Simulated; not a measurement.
# Relaxing Ge(100) slab, H on both faces (108 atoms)

Aim: bring Ge(100) slab, H on both faces (108 atoms) to a nearby minimum of the energy and see what moves.

Calculated with an electronic-structure code; Kohn-Sham DFT, revPBE, PAW (set soft_2), plane waves.

### Step 1. Starting point

The cell holds 108 atoms: 72 Ge and 36 H. Its edges and angles: a = 12.002 Å, b = 12.002 Å, c = 23.668 Å, α = 90.0°, β = 90.0°, γ = 90.0°. It derives from Ge (diamond-structure). Diamond-structure Ge (a = 5.658 Å), (100) slab of 8 atomic planes, 3 x 3 surface cells, H on the broken bonds of both faces, 12 Å of vacuum; displaced by a Gaussian of 0.02 Å. Regions: slab, 72 atoms (72 Ge); hydrogen, 36 atoms (36 H). Vacuum lies along c.

What the set-up can't give: Only the Γ point is sampled, in a cell whose shortest periodic width is 12 Å.

### Step 2. Single point at the start

The forces at the start show how far the geometry lies from a minimum of this functional.

input.yaml

```yaml
crystal:
  lattice:
    - [12.00243, 0.0, 0.0]
    - [0.0, 12.00243, 0.0]
    - [0.0, 0.0, 23.66819]
  atoms:
    - { symbol: Ge, position: [0.16692, 0.16853, 0.28965] }
    - { symbol: Ge, position: [0.0018, 0.16986, 0.35027] }
    - { symbol: Ge, position: [0.00106, 0.33303, 0.40965] }
    - { symbol: Ge, position: [0.17074, 0.0, 0.46998] }
    - { symbol: Ge, position: [0.16501, 0.16653, 0.52975] }
    - { symbol: Ge, position: [0.00286, 0.16898, 0.59067] }
    - { symbol: Ge, position: [0.00474, 0.9996, 0.6498] }
    - { symbol: Ge, position: [0.16586, 0.99816, 0.70917] }
    - { symbol: Ge, position: [0.16799, 0.49802, 0.29041] }
    - { symbol: Ge, position: [0.99997, 0.50141, 0.35133] }
    - { symbol: Ge, position: [0.00092, 0.66747, 0.41023] }
    - { symbol: Ge, position: [0.17053, 0.33528, 0.46966] }
    - { symbol: Ge, position: [0.16852, 0.49931, 0.52917] }
    - { symbol: Ge, position: [0.00479, 0.50118, 0.59071] }
    - { symbol: Ge, position: [0.00215, 0.33325, 0.64916] }
    - { symbol: Ge, position: [0.16708, 0.33445, 0.7079] }
    - { symbol: Ge, position: [0.16954, 0.83328, 0.29023] }
    - { symbol: Ge, position: [0.00158, 0.83577, 0.35235] }
    - { symbol: Ge, position: [0.00154, 0.00182, 0.40914] }
    - { symbol: Ge, position: [0.16606, 0.66608, 0.47065] }
    - { symbol: Ge, position: [0.16751, 0.83399, 0.52984] }
    - { symbol: Ge, position: [0.00042, 0.83551, 0.5899] }
    - { symbol: Ge, position: [0.00066, 0.66642, 0.64884] }
    - { symbol: Ge, position: [0.16953, 0.66472, 0.70938] }
    - { symbol: Ge, position: [0.50133, 0.16928, 0.29167] }
    - { symbol: Ge, position: [0.33643, 0.16611, 0.35069] }
    - { symbol: Ge, position: [0.33681, 0.33562, 0.40951] }
    - { symbol: Ge, position: [0.49835, 0.99971, 0.47051] }
    - { symbol: Ge, position: [0.50392, 0.16466, 0.52911] }
    - { symbol: Ge, position: [0.33417, 0.16373, 0.58981] }
    - { symbol: Ge, position: [0.33448, 0.00035, 0.64904] }
    - { symbol: Ge, position: [0.50209, 0.9994, 0.70887] }
    - { symbol: Ge, position: [0.50118, 0.50015, 0.29168] }
    - { symbol: Ge, position: [0.3362, 0.49954, 0.35031] }
    - { symbol: Ge, position: [0.33607, 0.66516, 0.40994] }
    - { symbol: Ge, position: [0.50172, 0.33592, 0.47041] }
    - { symbol: Ge, position: [0.50003, 0.49833, 0.53054] }
    - { symbol: Ge, position: [0.33647, 0.50042, 0.59031] }
    - { symbol: Ge, position: [0.33338, 0.33311, 0.65082] }
    - { symbol: Ge, position: [0.50131, 0.33236, 0.70925] }
    - { symbol: Ge, position: [0.50523, 0.83454, 0.29004] }
    - { symbol: Ge, position: [0.3338, 0.8326, 0.35031] }
    - { symbol: Ge, position: [0.33601, 0.99941, 0.4092] }
    - { symbol: Ge, position: [0.49916, 0.67033, 0.46996] }
    - { symbol: Ge, position: [0.50203, 0.83304, 0.53044] }
    - { symbol: Ge, position: [0.33643, 0.8327, 0.59045] }
    - { symbol: Ge, position: [0.33481, 0.66452, 0.65165] }
    - { symbol: Ge, position: [0.50318, 0.66403, 0.70847] }
    - { symbol: Ge, position: [0.83799, 0.16447, 0.29071] }
    - { symbol: Ge, position: [0.66962, 0.16462, 0.34956] }
    - { symbol: Ge, position: [0.67036, 0.33391, 0.41083] }
    - { symbol: Ge, position: [0.83486, 0.00304, 0.47055] }
    - { symbol: Ge, position: [0.83414, 0.16699, 0.53052] }
    - { symbol: Ge, position: [0.67105, 0.16429, 0.59026] }
    - { symbol: Ge, position: [0.66582, 0.00117, 0.65087] }
    - { symbol: Ge, position: [0.83439, 0.00031, 0.71068] }
    - { symbol: Ge, position: [0.83369, 0.49807, 0.29153] }
    - { symbol: Ge, position: [0.66639, 0.50271, 0.3503] }
    - { symbol: Ge, position: [0.67066, 0.66694, 0.41226] }
    - { symbol: Ge, position: [0.83548, 0.33283, 0.4725] }
    - { symbol: Ge, position: [0.83686, 0.5015, 0.52898] }
    - { symbol: Ge, position: [0.66716, 0.49789, 0.58995] }
    - { symbol: Ge, position: [0.66711, 0.33224, 0.64925] }
    - { symbol: Ge, position: [0.83495, 0.33079, 0.70889] }
    - { symbol: Ge, position: [0.83835, 0.83343, 0.29037] }
    - { symbol: Ge, position: [0.66705, 0.83105, 0.34986] }
    - { symbol: Ge, position: [0.66874, 0.00239, 0.41144] }
    - { symbol: Ge, position: [0.83729, 0.66379, 0.47189] }
    - { symbol: Ge, position: [0.83645, 0.83232, 0.53293] }
    - { symbol: Ge, position: [0.66735, 0.83136, 0.58866] }
    - { symbol: Ge, position: [0.66702, 0.66696, 0.65137] }
    - { symbol: Ge, position: [0.83465, 0.66644, 0.70917] }
    - { symbol: H, position: [0.16912, 0.06303, 0.25397] }
    - { symbol: H, position: [0.17271, 0.26974, 0.2531] }
    - { symbol: H, position: [0.16982, 0.89527, 0.74761] }
    - { symbol: H, position: [0.16918, 0.10288, 0.74739] }
    - { symbol: H, position: [0.17033, 0.60765, 0.25296] }
    - { symbol: H, position: [0.16849, 0.39641, 0.25486] }
    [... 24 atom lines left out ...]
    - { symbol: H, position: [0.83454, 0.23233, 0.74686] }
    - { symbol: H, position: [0.83509, 0.43701, 0.7454] }
    - { symbol: H, position: [0.83569, 0.72889, 0.2541] }
    - { symbol: H, position: [0.8373, 0.93581, 0.25312] }
    - { symbol: H, position: [0.83681, 0.77185, 0.74649] }
    - { symbol: H, position: [0.83737, 0.56157, 0.74551] }
kpoints:
  mp_grid: { grid: [1, 1, 1] }
hamiltonian:
  xc: revpbe
scf:
  occupations: { method: fermi_dirac, width: 0.025 }
output:
  forces: true
  populations: intrinsic
  dos:
    method: { smearing: { sigma: 0.1 } }
    de: 0.1
    projected:
      site_lists:
        Ge: [Ge]
        H: [H]
        slab: [0, 1, 2, 3, 4, 5, 6, 7, 8, 9, 10, 11, 12, 13, 14, 15, 16, 17, 18, 19, 20, 21, 22, 23, 24, 25, 26, 27, 28, 29, 30, 31, 32, 33, 34, 35, 36, 37, 38, 39, 40, 41, 42, 43, 44, 45, 46, 47, 48, 49, 50, 51, 52, 53, 54, 55, 56, 57, 58, 59, 60, 61, 62, 63, 64, 65, 66, 67, 68, 69, 70, 71]
        hydrogen: [72, 73, 74, 75, 76, 77, 78, 79, 80, 81, 82, 83, 84, 85, 86, 87, 88, 89, 90, 91, 92, 93, 94, 95, 96, 97, 98, 99, 100, 101, 102, 103, 104, 105, 106, 107]
  eigenvalues: true
```

On the command line:

```
$ dft run input.yaml --threads 4 --pin off --max-ram 8192MiB --backend cpu --events-out ev --progress --plain --runs-dir out
```

Numbers of over 12 decimals in the logs are rounded to 6 here.

Output:

```text
Engine: dft, aarch64-unknown-linux-gnu
Pseudopotentials: kind: paw
Pseudopotential: Ge, paw, valence charge 14, recommended cutoff 420 eV (normal), Ge.paw
Pseudopotential: H, paw, valence charge 1, recommended cutoff 420 eV (normal), H.paw
[... 5 lines on functional and potentials left out ...]
Crystal: 108 atoms, lattice volume = 3409.600 Å³
Basis set: ecut = 420 eV, 66647 PW (Γ), exchange–correlation on 162×162×320 points (8 copies of the dense FFT grid, shifted against one another)
Bands: 630, of which v1, the nominal top of the filled ones, is band 522 counted from 1 (521 counted from 0)
Symmetry: 1 space group operations
Space group: P1 (ITA 1), of the structure as read, at distance tolerance 1.5e-4 Å
k-points: 1
[... 6 lines on functional and potentials left out ...]
Initial density: superposition of atomic densities (neutral atoms: chi_scale 0, normalization atom), corrected by the library's trained network
Initial wavefunctions: pseudopotential atomic-orbital guess
Functional: x = revpbe(κ = 1.245, μ = 0.219515), c = pbe(β = 0.066725)
SCF iter   1: F=—  HF=-310085.551948 eV  |F-HF|=—  |Δ(HF+E_count)|=         —  Δρ=3.31e-3  dr2=4.56e-1  ethr=1.77e-3  ⟨swp⟩=6.0  Hψ=2307  notcnv=0  defer=12
preconditioner: auto → Resta (q_TF=auto, 2.240 Å⁻¹)  ε∞=1.9  [insulator: Δε(μ)=1.036 eV  Ē_g=21.896 eV  σ=0.025 eV  W_gap=1.00  n_scr=660 (ndim 8)  ℏωp=20.5 eV  f_vac=0.455  D(μ)=0.00/eV (n_scr^D=0)  ε∞_Penn≈1.9  vacuum switching on, ρ_ref=3.5e-2 e/Å³]
SCF iter   2: F=—  HF=-310085.530035 eV  |F-HF|=—  |Δ(HF+E_count)|=   2.19e-2  Δρ=1.57e-3  dr2=3.55e-1  ethr=4.37e-5  ⟨swp⟩=4.0  Hψ=1265  notcnv=0  defer=99
SCF iter   3: F=—  HF=-310085.506760 eV  |F-HF|=—  |Δ(HF+E_count)|=   2.33e-2  Δρ=1.22e-3  dr2=1.36e-1  ethr=3.40e-5  ⟨swp⟩=3.0  Hψ=643  notcnv=0  defer=99
SCF iter   4: F=—  HF=-310085.497367 eV  |F-HF|=—  |Δ(HF+E_count)|=   9.39e-3  Δρ=6.07e-4  dr2=1.89e-2  ethr=1.30e-5  ⟨swp⟩=2.0  Hψ=613  notcnv=0  defer=99
SCF iter   5: F=—  HF=-310085.495336 eV  |F-HF|=—  |Δ(HF+E_count)|=   2.03e-3  Δρ=1.84e-4  dr2=2.82e-3  ethr=1.81e-6  ⟨swp⟩=2.0  Hψ=640  notcnv=0  defer=99
SCF iter   6: F=—  HF=-310085.495267 eV  |F-HF|=—  |Δ(HF+E_count)|=   6.95e-5  Δρ=7.90e-5  dr2=3.88e-4  ethr=2.70e-7  ⟨swp⟩=2.0  Hψ=727  notcnv=0  defer=99
SCF iter   7: F=—  HF=-310085.495378 eV  |F-HF|=—  |Δ(HF+E_count)|=   1.12e-4  Δρ=3.40e-5  dr2=9.54e-5  ethr=3.71e-8  ⟨swp⟩=3.0  Hψ=1159  notcnv=0  defer=99
SCF iter   8: F=—  HF=-310085.496593 eV  |F-HF|=—  |Δ(HF+E_count)|=   1.21e-3  Δρ=1.60e-5  dr2=7.16e-6  ethr=9.14e-9  ⟨swp⟩=2.0  Hψ=670  notcnv=0  defer=99
SCF iter   9: F=—  HF=-310085.496599 eV  |F-HF|=—  |Δ(HF+E_count)|=   6.50e-6  Δρ=6.44e-6  dr2=2.12e-6  ethr=6.86e-10  ⟨swp⟩=2.0  Hψ=1053  notcnv=0  defer=99
SCF iter  10: F=—  HF=-310085.496601 eV  |F-HF|=—  |Δ(HF+E_count)|=   1.86e-6  Δρ=2.81e-6  dr2=3.08e-7  ethr=2.03e-10  ⟨swp⟩=2.0  Hψ=693  notcnv=0  defer=99
SCF iter  11: F=—  HF=-310085.496601 eV  |F-HF|=—  |Δ(HF+E_count)|=   4.63e-7  Δρ=1.17e-6  dr2=1.70e-7  ethr=9.58e-12  ⟨swp⟩=13.0  Hψ=3491  notcnv=0
SCF iter  12: F=-310085.496601 eV  HF=-310085.496601 eV  |F-HF|=8.22e-8  |Δ(HF+E_count)|=   3.52e-8  Δρ=5.20e-7  dr2=9.36e-8  ethr=9.58e-12  ⟨swp⟩=6.0  Hψ=1515  notcnv=0
SCF 1 converged in 12 iterations: F = -310085.496601 eV  dr2 = 9.36e-8
  greatest PAW one-centre occupation: 0.998 electrons in one spin orbital (limit 2), on the Ge atom at site 40 (counted from 0), in its partial waves of l = 2
SCF converged after 12 iterations
Free energy (F): -310085.496601 eV
Harris-Foulkes:  -310085.496601 eV  (|F-HF|=8.22e-8)
Internal energy: -310085.496601 eV  (E = F + TS)
E sigma→0 (E₀):  -310085.496601 eV
Fermi energy:    2.460903 eV
--- Per-component energies (eV) ---
  E_band       = -17092.598029
  E_kinetic    = 8540.391423
  E_local      = -869471.241385  (includes V_loc(G=0)·N_el)
  E_nonlocal   = 30221.913604
  E_hartree    = 420625.608273
  E_xc         = -5770.151136
  E_vxc        = -5061.640559  (∫ρ·V_xc dr)
  E_paw        = -145782.765267  (= ΣΔE_a)
  E_vpaw       = -22573.439962  (= ΣTr[D̂ρ^β])
  E_aug_tail   = -0.021716  (compensation charges beyond the density's cutoff)
  E_ewald      = 251560.169048
  E_core_change = -9.399444  (= ΣΔE_core)
  E_smearing   = -0.000000  (= −TS)
  E_closure    = -0.000000  (closes the sum)
  Σ components = -310085.496601   (vs F -310085.496601, Δ=0.00e0)
--- Forces (eV/Å), atoms counted from 1 ---
  atom   1  Ge     0.35234848    -0.47451330     0.89977149
  atom   2  Ge     0.16477241    -0.30864221    -0.22319786
  atom   3  Ge     0.06963398     0.31204618     0.51888557
  atom   4  Ge    -0.34011463     0.07790667    -0.19333074
  atom   5  Ge     0.51975210     0.14565067    -0.07916415
  atom   6  Ge    -0.30580142    -0.41582627    -0.18491301
  atom   7  Ge    -0.81204818     0.27379865     0.11654377
  atom   8  Ge     0.67608050     0.23356524     0.14976085
  atom   9  Ge    -0.03708305     1.39258758     0.56570596
  atom  10  Ge     0.14756877    -0.19994441    -0.35081381
  atom  11  Ge     0.02635816     0.05260853     0.15868477
  atom  12  Ge    -0.22699973    -0.39045912    -0.16981264
  atom  13  Ge     0.21019000     0.14047728     0.35960036
  atom  14  Ge    -0.35792101    -0.20870746    -0.40654913
[...]
atom 107  H      0.00688299    -0.37413915     0.08525926
  atom 108  H     -0.01645325     0.13084917     0.25265365
  max |Σ_I F_I| component: 1.20e-5 eV/Å
--- Band table (eV) ---
  k-point 0: bands = ["-22.5417", "-22.5199", "-22.5152", "-22.5056", [... 614 levels ...], "7.2513", "7.2634", "7.2713", "7.2914", "7.2964", "7.3090", "7.3362", "7.3494", "7.3526", "7.3611", "7.4627", "7.4706"]
--- intrinsic populations: 108 sites ---
  site symbol       q [e]
     0     Ge     13.8483
     1     Ge     14.0258
     2     Ge     13.9958
[...]
107      H      1.0579
  spilling = 0.000000 (of n_electrons = 1044.000000)
```

The job ended after 2 min (4 threads of Arm Neoverse V1, shared host; peak memory 4.8 GiB; 8 min of CPU time).

Numbers from this run:

```
free energy                                      : -310085.4966 eV
free energy per atom                             : -2871.1620 eV/atom
SCF cycles                                       : 12
r.m.s. force component                           : 0.3666 eV/Å
longest force                                    : 1.672 eV/Å
Fermi energy                                     : 2.461 eV
gap (highest filled to lowest empty level) : 1.047 eV
```

The r.m.s. force component of 0.37 eV/Å sets the starting point.

Length of the force by element:

```tsv
element	coordination	atoms	mean length of the force (eV/Å)	spread	least	most
Ge	all	72	0.617	0.287	0.169	1.67
H	all	36	0.474	0.244	0.197	1.24
```

### Step 3. Relaxation

With the cell held, the atoms are moved downhill towards a nearby minimum.

input.yaml, the sections that differ from step 2:

```yaml
output:
  forces: true
relax:
  f_tol: 0.03
  max_steps: 53
# crystal, kpoints, hamiltonian, scf: as in step 2
```

Output:

```text
[...]
Crystal: 108 atoms, lattice volume = 3409.600 Å³
Basis set: ecut = 420 eV, 66647 PW (Γ), exchange–correlation on 162×162×320 points (8 copies of the dense FFT grid, shifted against one another)
Bands: 630, of which v1, the nominal top of the filled ones, is band 522 counted from 1 (521 counted from 0)
Symmetry: 1 space group operations
[...]
k-points: 1
[...]
SCF iter   1: F=—  HF=-310085.551939 eV  |F-HF|=—  |Δ(HF+E_count)|=         —  Δρ=3.31e-3  dr2=4.56e-1  ethr=1.77e-3  ⟨swp⟩=6.0  Hψ=2307  notcnv=0  defer=12
[...]
SCF iter   8: F=-310085.496596 eV  HF=-310085.496593 eV  |F-HF|=3.67e-6  |Δ(HF+E_count)|=   2.22e-5  Δρ=1.60e-5  dr2=7.05e-6  ethr=2.16e-9  ⟨swp⟩=3.0  Hψ=1809  notcnv=0
SCF 1 converged in 8 iterations: F = -310085.496596 eV  dr2 = 7.05e-6
[...]
relax step   1: F+E_penalty+E_count = -310085.49659628 eV  Δ(F+E_penalty+E_count) = +0.000e0 eV  max|allowed force component| = 1.393e0 eV/Å  Δτ_max = 0.0000 Å  (8 SCF iters, dr2 threshold 2.25e-5 eV, accepted)
[...]
relax step   2: F+E_penalty+E_count = -310086.73508259 eV  Δ(F+E_penalty+E_count) = -1.238e0 eV  max|allowed force component| = 4.392e-1 eV/Å  Δτ_max = 0.1919 Å  (8 SCF iters, dr2 threshold 1.00e-4 eV, accepted)
[...]
relax step   3: F+E_penalty+E_count = -310086.85597684 eV  Δ(F+E_penalty+E_count) = -1.209e-1 eV  max|allowed force component| = 3.258e-2 eV/Å  Δτ_max = 0.0759 Å  (7 SCF iters, dr2 threshold 1.21e-5 eV, accepted)
relax step   4: F+E_penalty+E_count = -310086.87125885 eV  Δ(F+E_penalty+E_count) = -1.528e-2 eV  max|allowed force component| = 3.043e-2 eV/Å  Δτ_max = 0.0826 Å  (9 SCF iters, accepted)
relax step   5: F+E_penalty+E_count = -310086.94885603 eV  Δ(F+E_penalty+E_count) = -7.760e-2 eV  max|allowed force component| = 9.621e-2 eV/Å  Δτ_max = 0.2000 Å  (10 SCF iters, accepted)
relax step   6: F+E_penalty+E_count = -310087.12188573 eV  Δ(F+E_penalty+E_count) = -1.730e-1 eV  max|allowed force component| = 7.846e-2 eV/Å  Δτ_max = 0.2000 Å  (8 SCF iters, dr2 threshold 8.08e-6 eV, accepted)
relax step   7: F+E_penalty+E_count = -310087.41356679 eV  Δ(F+E_penalty+E_count) = -2.917e-1 eV  max|allowed force component| = 8.584e-2 eV/Å  Δτ_max = 0.2000 Å  (9 SCF iters, dr2 threshold 4.09e-6 eV, accepted)
relax step   8: F+E_penalty+E_count = -310087.50155757 eV  Δ(F+E_penalty+E_count) = -8.799e-2 eV  max|allowed force component| = 7.739e-2 eV/Å  Δτ_max = 0.0573 Å  (7 SCF iters, dr2 threshold 4.90e-6 eV, accepted)
relax step   9: F+E_penalty+E_count = -310087.85572199 eV  Δ(F+E_penalty+E_count) = -3.542e-1 eV  max|allowed force component| = 1.035e-1 eV/Å  Δτ_max = 0.1975 Å  (9 SCF iters, dr2 threshold 4.87e-6 eV, accepted)
relax step  10: F+E_penalty+E_count = -310088.20335665 eV  Δ(F+E_penalty+E_count) = -3.476e-1 eV  max|allowed force component| = 2.021e-1 eV/Å  Δτ_max = 0.1970 Å  (9 SCF iters, dr2 threshold 8.71e-6 eV, accepted)
relax step  11: F+E_penalty+E_count = -310088.47887686 eV  Δ(F+E_penalty+E_count) = -2.755e-1 eV  max|allowed force component| = 2.258e-1 eV/Å  Δτ_max = 0.1978 Å  (8 SCF iters, dr2 threshold 4.08e-5 eV, accepted)
relax step  12: F+E_penalty+E_count = -310088.63477105 eV  Δ(F+E_penalty+E_count) = -1.559e-1 eV  max|allowed force component| = 1.181e-1 eV/Å  Δτ_max = 0.2000 Å  (7 SCF iters, dr2 threshold 5.10e-5 eV, accepted)
relax step  13: F+E_penalty+E_count = -310088.73315040 eV  Δ(F+E_penalty+E_count) = -9.838e-2 eV  max|allowed force component| = 5.941e-2 eV/Å  Δτ_max = 0.2000 Å  (8 SCF iters, dr2 threshold 3.81e-6 eV, accepted)
relax step  14: F+E_penalty+E_count = -310088.76066454 eV  Δ(F+E_penalty+E_count) = -2.751e-2 eV  max|allowed force component| = 1.281e-1 eV/Å  Δτ_max = 0.1962 Å  (10 SCF iters, accepted)
relax step  15: F+E_penalty+E_count = -310088.70018786 eV  Δ(F+E_penalty+E_count) = +6.048e-2 eV  max|allowed force component| = 3.318e-1 eV/Å  Δτ_max = 0.0995 Å  (9 SCF iters, dr2 threshold 4.16e-6 eV, rejected (line search))
[...]
relax step  16: F+E_penalty+E_count = -310088.76601729 eV  Δ(F+E_penalty+E_count) = -5.353e-3 eV  max|allowed force component| = 5.103e-3 eV/Å  Δτ_max = 0.0225 Å  (10 SCF iters, accepted)
SCF converged after 10 iterations
Free energy (F): -310088.766017 eV
[...]
Internal energy: -310088.766017 eV  (E = F + TS)
E sigma→0 (E₀):  -310088.766017 eV
Fermi energy:    2.488651 eV
[...]
--- Forces (eV/Å), atoms counted from 1 ---
  atom   1  Ge    -0.00354036    -0.00262962     0.00011993
  atom   2  Ge    -0.00139200    -0.00180143     0.00012267
  atom   3  Ge     0.00058164     0.00008374     0.00081358
  atom   4  Ge     0.00153210     0.00144522    -0.00004977
  atom   5  Ge     0.00065585    -0.00127929     0.00048508
  atom   6  Ge    -0.00032846     0.00250445     0.00094969
  atom   7  Ge    -0.00037853     0.00042462    -0.00083986
  atom   8  Ge     0.00130779     0.00079181    -0.00023828
  atom   9  Ge    -0.00218432    -0.00152647     0.00024582
  atom  10  Ge    -0.00046517    -0.00192422     0.00088554
  atom  11  Ge     0.00123363    -0.00063594     0.00071099
  atom  12  Ge     0.00319118     0.00207735    -0.00022624
  atom  13  Ge    -0.00179393    -0.00123757     0.00073491
  atom  14  Ge    -0.00065431     0.00148251     0.00069550
[...]
atom 107  H     -0.00008556    -0.00087431     0.00054143
  atom 108  H     -0.00003751    -0.00050188     0.00073295
  max |Σ_I F_I| component: 3.27e-5 eV/Å
--- Relaxed structure (16 steps of the walk, 15 accepted, 0 SCFs on fresh bases) ---
  F+E_penalty+E_count = -310088.76601729 eV   max|allowed force component| = 5.103e-3 eV/Å
  atoms:
    - { symbol: Ge, position: [0.169208, 0.126729, 0.290546] }
    - { symbol: Ge, position: [0.00228423, 0.162962, 0.346916] }
    - { symbol: Ge, position: [0.00209898, 0.329718, 0.408343] }
    - { symbol: Ge, position: [0.168712, -0.00612089, 0.469650] }
[...]
- { symbol: H, position: [0.836204, 0.639249, 0.770333] }
```

Elapsed: 15 min, on 4 threads; peak memory 4.7 GiB.

Relaxation path:

```tsv
step	energy less that of the first step (eV)	largest force component (eV/Å)
1	0.0000	1.3926
2	-1.2385	0.4392
3	-1.3594	0.0326
4	-1.3747	0.0304
5	-1.4523	0.0962
6	-1.6253	0.0785
7	-1.9170	0.0858
8	-2.0050	0.0774
9	-2.3591	0.1035
10	-2.7068	0.2021
11	-2.9823	0.2258
12	-3.1382	0.1181
13	-3.2366	0.0594
14	-3.2641	0.1281
15	-3.2036	0.3318
16	-3.2694	0.0051
```

Relaxation step 15 was tried and not accepted.

The atoms that moved most (Å):

```tsv
atom	dx	dy	dz	length
H77	-0.003	-1.203	-0.551	1.324
H101	-0.063	-1.188	-0.571	1.319
H82	-0.018	-1.167	-0.583	1.304
H74	-0.027	-1.150	-0.554	1.277
H106	-0.039	-1.141	-0.555	1.269
H98	-0.003	-1.145	-0.528	1.260
H94	0.015	1.006	-0.575	1.159
H89	0.009	0.985	-0.556	1.131
```

The relaxation changed the energy by -30.3 meV/atom, and atoms moved by 0.64 Å r.m.s., 1.3 Å at most.

(Continued in part 2 of 2.)

[Logs are printed without paths, hosts, clocks, repeated set-up lines and the standing remarks that a program may print on its own settings, such as how far it seeks lower states.]

[Hosts, paths, dates, database ids (printed as entryN), source tags and the programs' standing remarks are cut or masked in the printed files.]
